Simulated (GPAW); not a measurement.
# Mo2COS MXene monolayer in an electric field, part 2 of 2

Aim: the dipole that a field along the normal induces in Mo2COS MXene monolayer.

GPAW 26.7.0; GPAW, PAW setups; layer in a repeated cell with vacuum, relaxation of atoms and in-plane cell (the session's first sound run).

So far. Step 4 (In a field): The dipole is now -0.107 e Å, against -0.045 in the run without a field. Step 5 (Field on): The dipole is now -0.0762 e Å, against -0.045 in the run without a field.

## (8) Field on

Level of this step: GPAW, PAW setups; slab in vacuum (GPAW).

Contents of run.py:

```python
import json
import numpy as np
from ase import Atoms
from gpaw import GPAW, PW
from gpaw.external import ConstantElectricField

slab = Atoms(
    ['S', 'Mo', 'C', 'Mo', 'O'],
    positions=[
        [-0.00000, 1.81864, 7.00000],
        [1.57499, 0.90932, 8.66557],
        [-0.00000, -0.00000, 9.77657],
        [-0.00000, 1.81864, 10.87416],
        [1.57499, 0.90932, 11.96451]],
    cell=[[3.14998, 0.0, 0.0], [-1.57499, 2.72796, 0.0], [0.0, 0.0, 18.9645]],
    pbc=[True, True, False])

slab.calc = GPAW(mode=PW(500), xc='PBE', kpts={'size': (12, 12, 1), 'gamma': True},
                 occupations={'name': 'fermi-dirac', 'width': 0.05}, nbands='160%',
                 convergence={'density': 1e-05}, maxiter=200,
                 poissonsolver={'dipolelayer': 'xy'},
                 external=ConstantElectricField(0.1, [0, 0, 1]),
                 symmetry={'tolerance': 1e-3}, txt='slab.txt')
result = {}
energy = slab.get_potential_energy()
fermi = slab.calc.get_fermi_level()
v = slab.calc.get_electrostatic_potential().mean((0, 1)) - fermi
n = slab.calc.get_pseudo_density().mean((0, 1))
L = slab.cell[2, 2]
z = np.arange(len(v)) * L / len(v)
low, high = slab.positions[:, 2].min(), slab.positions[:, 2].max()
below, above = np.interp([low - 4.8, high + 4.8], z, v)
slopes = [np.interp(x, z, np.gradient(v, z)) for x in (low - 4.8, high + 4.8)]
eps = np.array([[slab.calc.get_eigenvalues(k, s) for k in range(len(slab.calc.get_ibz_k_points()))]
                for s in range(slab.calc.get_number_of_spins())]) - fermi
top, bottom = eps[eps < 0].max(), eps[eps > 0].min()
dipole = slab.get_dipole_moment()[2]
print(f'energy {energy:.4f} eV, Fermi level {fermi:.4f} eV, dipole {dipole:.5f} e A')
print(f'potential 4.8 A off the faces, from the Fermi level: lower {below:.4f} eV, upper {above:.4f} eV')
print(f'slope of the potential there: lower {slopes[0]:.5f}, upper {slopes[1]:.5f} eV/A')
print(f'nearest levels on the mesh: {top:.4f} and {bottom:.4f} eV')
print('magnetic moment', round(slab.get_magnetic_moment(), 3))
result.update(energy=energy, fermi=fermi, dipole=dipole, below=below, above=above, slopes=slopes, edges=[top, bottom],
              z=z.tolist(), v=v.tolist(), n=n.tolist(), positions=slab.positions.tolist(),
              forces=slab.get_forces(apply_constraint=False).tolist(), moments=slab.get_magnetic_moments().tolist())
json.dump(result, open('result.json', 'w'))
```

Started as:

```sh
$ OMP_NUM_THREADS=1 OPENBLAS_NUM_THREADS=1 python run.py
```

The log of the run:

```text
energy -43.7035 eV, Fermi level 0.5512 eV, dipole -0.01458 e A
potential 4.8 A off the faces, from the Fermi level: lower 5.6117 eV, upper 5.9168 eV
slope of the potential there: lower 0.00054, upper 0.00045 eV/A
nearest levels on the mesh: -0.0133 and 0.0514 eV
magnetic moment 0.0
```

Elapsed: 2.7 min, on 1 thread of AMD EPYC 7R13 (Zen 3), shared host; peak memory 0.52 GiB.

The dipole is now -0.0146 e Å, against -0.045 in the run without a field.

## (9) Field on

Changes to run.py since step 8:

```diff
@@ -21,3 +21,3 @@
                  poissonsolver={'dipolelayer': 'xy'},
-                 external=ConstantElectricField(0.1, [0, 0, 1]),
+                 external=ConstantElectricField(0.2, [0, 0, 1]),
                  symmetry={'tolerance': 1e-3}, txt='slab.txt')
```

The log of the run:

```text
energy -43.7036 eV, Fermi level 0.5344 eV, dipole 0.01624 e A
potential 4.8 A off the faces, from the Fermi level: lower 5.9622 eV, upper 5.6183 eV
slope of the potential there: lower 0.00052, upper 0.00045 eV/A
nearest levels on the mesh: -0.0136 and 0.0513 eV
magnetic moment 0.0
```

Run time: 2.7 min. Hardware: 1 thread; peak memory 0.52 GiB.

The dipole is now 0.0162 e Å, against -0.045 in the run without a field.

## (10) In a field

Changes to run.py since step 9:

```diff
@@ -21,3 +21,3 @@
                  poissonsolver={'dipolelayer': 'xy'},
-                 external=ConstantElectricField(0.2, [0, 0, 1]),
+                 external=ConstantElectricField(0.3, [0, 0, 1]),
                  symmetry={'tolerance': 1e-3}, txt='slab.txt')
```

The log of the run:

```text
energy -43.7068 eV, Fermi level 0.5172 eV, dipole 0.04711 e A
potential 4.8 A off the faces, from the Fermi level: lower 6.3141 eV, upper 5.3202 eV
slope of the potential there: lower 0.00050, upper 0.00045 eV/A
nearest levels on the mesh: -0.0140 and 0.0513 eV
magnetic moment 0.0
```

Run time: 2.6 min. Hardware: 1 thread; peak memory 0.52 GiB.

The dipole is now 0.0471 e Å, against -0.045 in the run without a field.

## (11) The series

The members are put on one axis.

This step: induced dipole against applied field (GPAW 26.7.0).

The dipole along the normal by field:

| field (V/Å) | dipole along the normal (e·Å) |
| --- | --- |
| -0.200 | -0.107 |
| -0.100 | -0.0762 |
| -0.050 | -0.0608 |
| 0.000 | -0.0451 |
| 0.050 | -0.0300 |
| 0.100 | -0.0146 |
| 0.200 | 0.0162 |
| 0.300 | 0.0471 |

## (12) A changed run

One more run, with changed settings.

This step: GPAW, PAW setups; slab in vacuum (GPAW 26.7.0).

Changes to run.py since step 10:

```diff
@@ -4,3 +4,2 @@
 from gpaw import GPAW, PW
-from gpaw.external import ConstantElectricField
 
@@ -17,7 +16,6 @@
 
-slab.calc = GPAW(mode=PW(500), xc='PBE', kpts={'size': (12, 12, 1), 'gamma': True},
+slab.calc = GPAW(mode=PW(500), xc='PBE', kpts={'size': (1, 1, 1), 'gamma': True},
                  occupations={'name': 'fermi-dirac', 'width': 0.05}, nbands='160%',
-                 convergence={'density': 1e-05}, maxiter=200,
+                 convergence={'density': 1e-05}, maxiter=75,
                  poissonsolver={'dipolelayer': 'xy'},
-                 external=ConstantElectricField(0.3, [0, 0, 1]),
                  symmetry={'tolerance': 1e-3}, txt='slab.txt')
```

The log of the run:

```text
energy -37.6799 eV, Fermi level 0.0297 eV, dipole 0.02618 e A
potential 4.8 A off the faces, from the Fermi level: lower 6.6076 eV, upper 6.0596 eV
slope of the potential there: lower 0.00033, upper 0.00045 eV/A
nearest levels on the mesh: -0.1700 and 0.1336 eV
magnetic moment 0.0
```

Elapsed: 8 s, on 1 thread; peak memory 0.18 GiB.

The run finished. A setting was moved off its sound value on purpose, so it serves as a test and not as the result.

The fault put into the input: one k-point (kpts = [1, 1]).

The two runs compared:

| quantity | this run | sound run | difference |
| --- | --- | --- | --- |
| dipole along the normal (e·Å) | 0.026177 | -0.045103 | 0.0713 |
| upper work function (eV) | 6.0596 | 6.2162 | -0.157 |
| lower work function (eV) | 6.6076 | 5.2622 | 1.35 |

The dipole along the normal changes sign: 0.0262 e·Å against -0.0451 e·Å.

## (13) Outcome

```yaml
work_function_upper_and_lower_face: 6.216 and 5.262 eV
dipole_along_the_normal: -0.0451 e Å
induced_dipole_per_field: 0.308 e Å per V/Å
out_of_plane_polarisability_per_area_alpha_eps_0_a: 6.49 Å
```

The field induces 0.308 e Å per V/Å, a polarisable thickness α/(ε0 A) of 6.49 Å beside 4.96 Å between the outermost nuclei. A perfect conductor would give the distance between its two image planes; a dielectric of thickness t gives t(1 - 1/ε). The two faces differ by 0.95 eV, the step that the slab's dipole makes (e p/(ε0 A) gives 0.95 eV), so the dipole layer is needed. The induced dipole is linear in the field over this range. The starting lattice was a guess from atomic radii; the relaxation moved it by 4 %. The relaxation of atoms and cell ran in a fully periodic cell without the dipole layer, so the atoms of this polar layer felt a small spurious field. The layer's cell and atoms come from the relaxation; spin-orbit coupling and temperature are left out.

[Logs are printed without paths, hosts, clocks, repeated set-up lines and the standing remarks that a program may print on its own settings, such as how far it seeks lower states.]

[Hosts, paths, dates, database ids (printed as entryN), source tags and the programs' standing remarks are cut or masked in the printed files.]
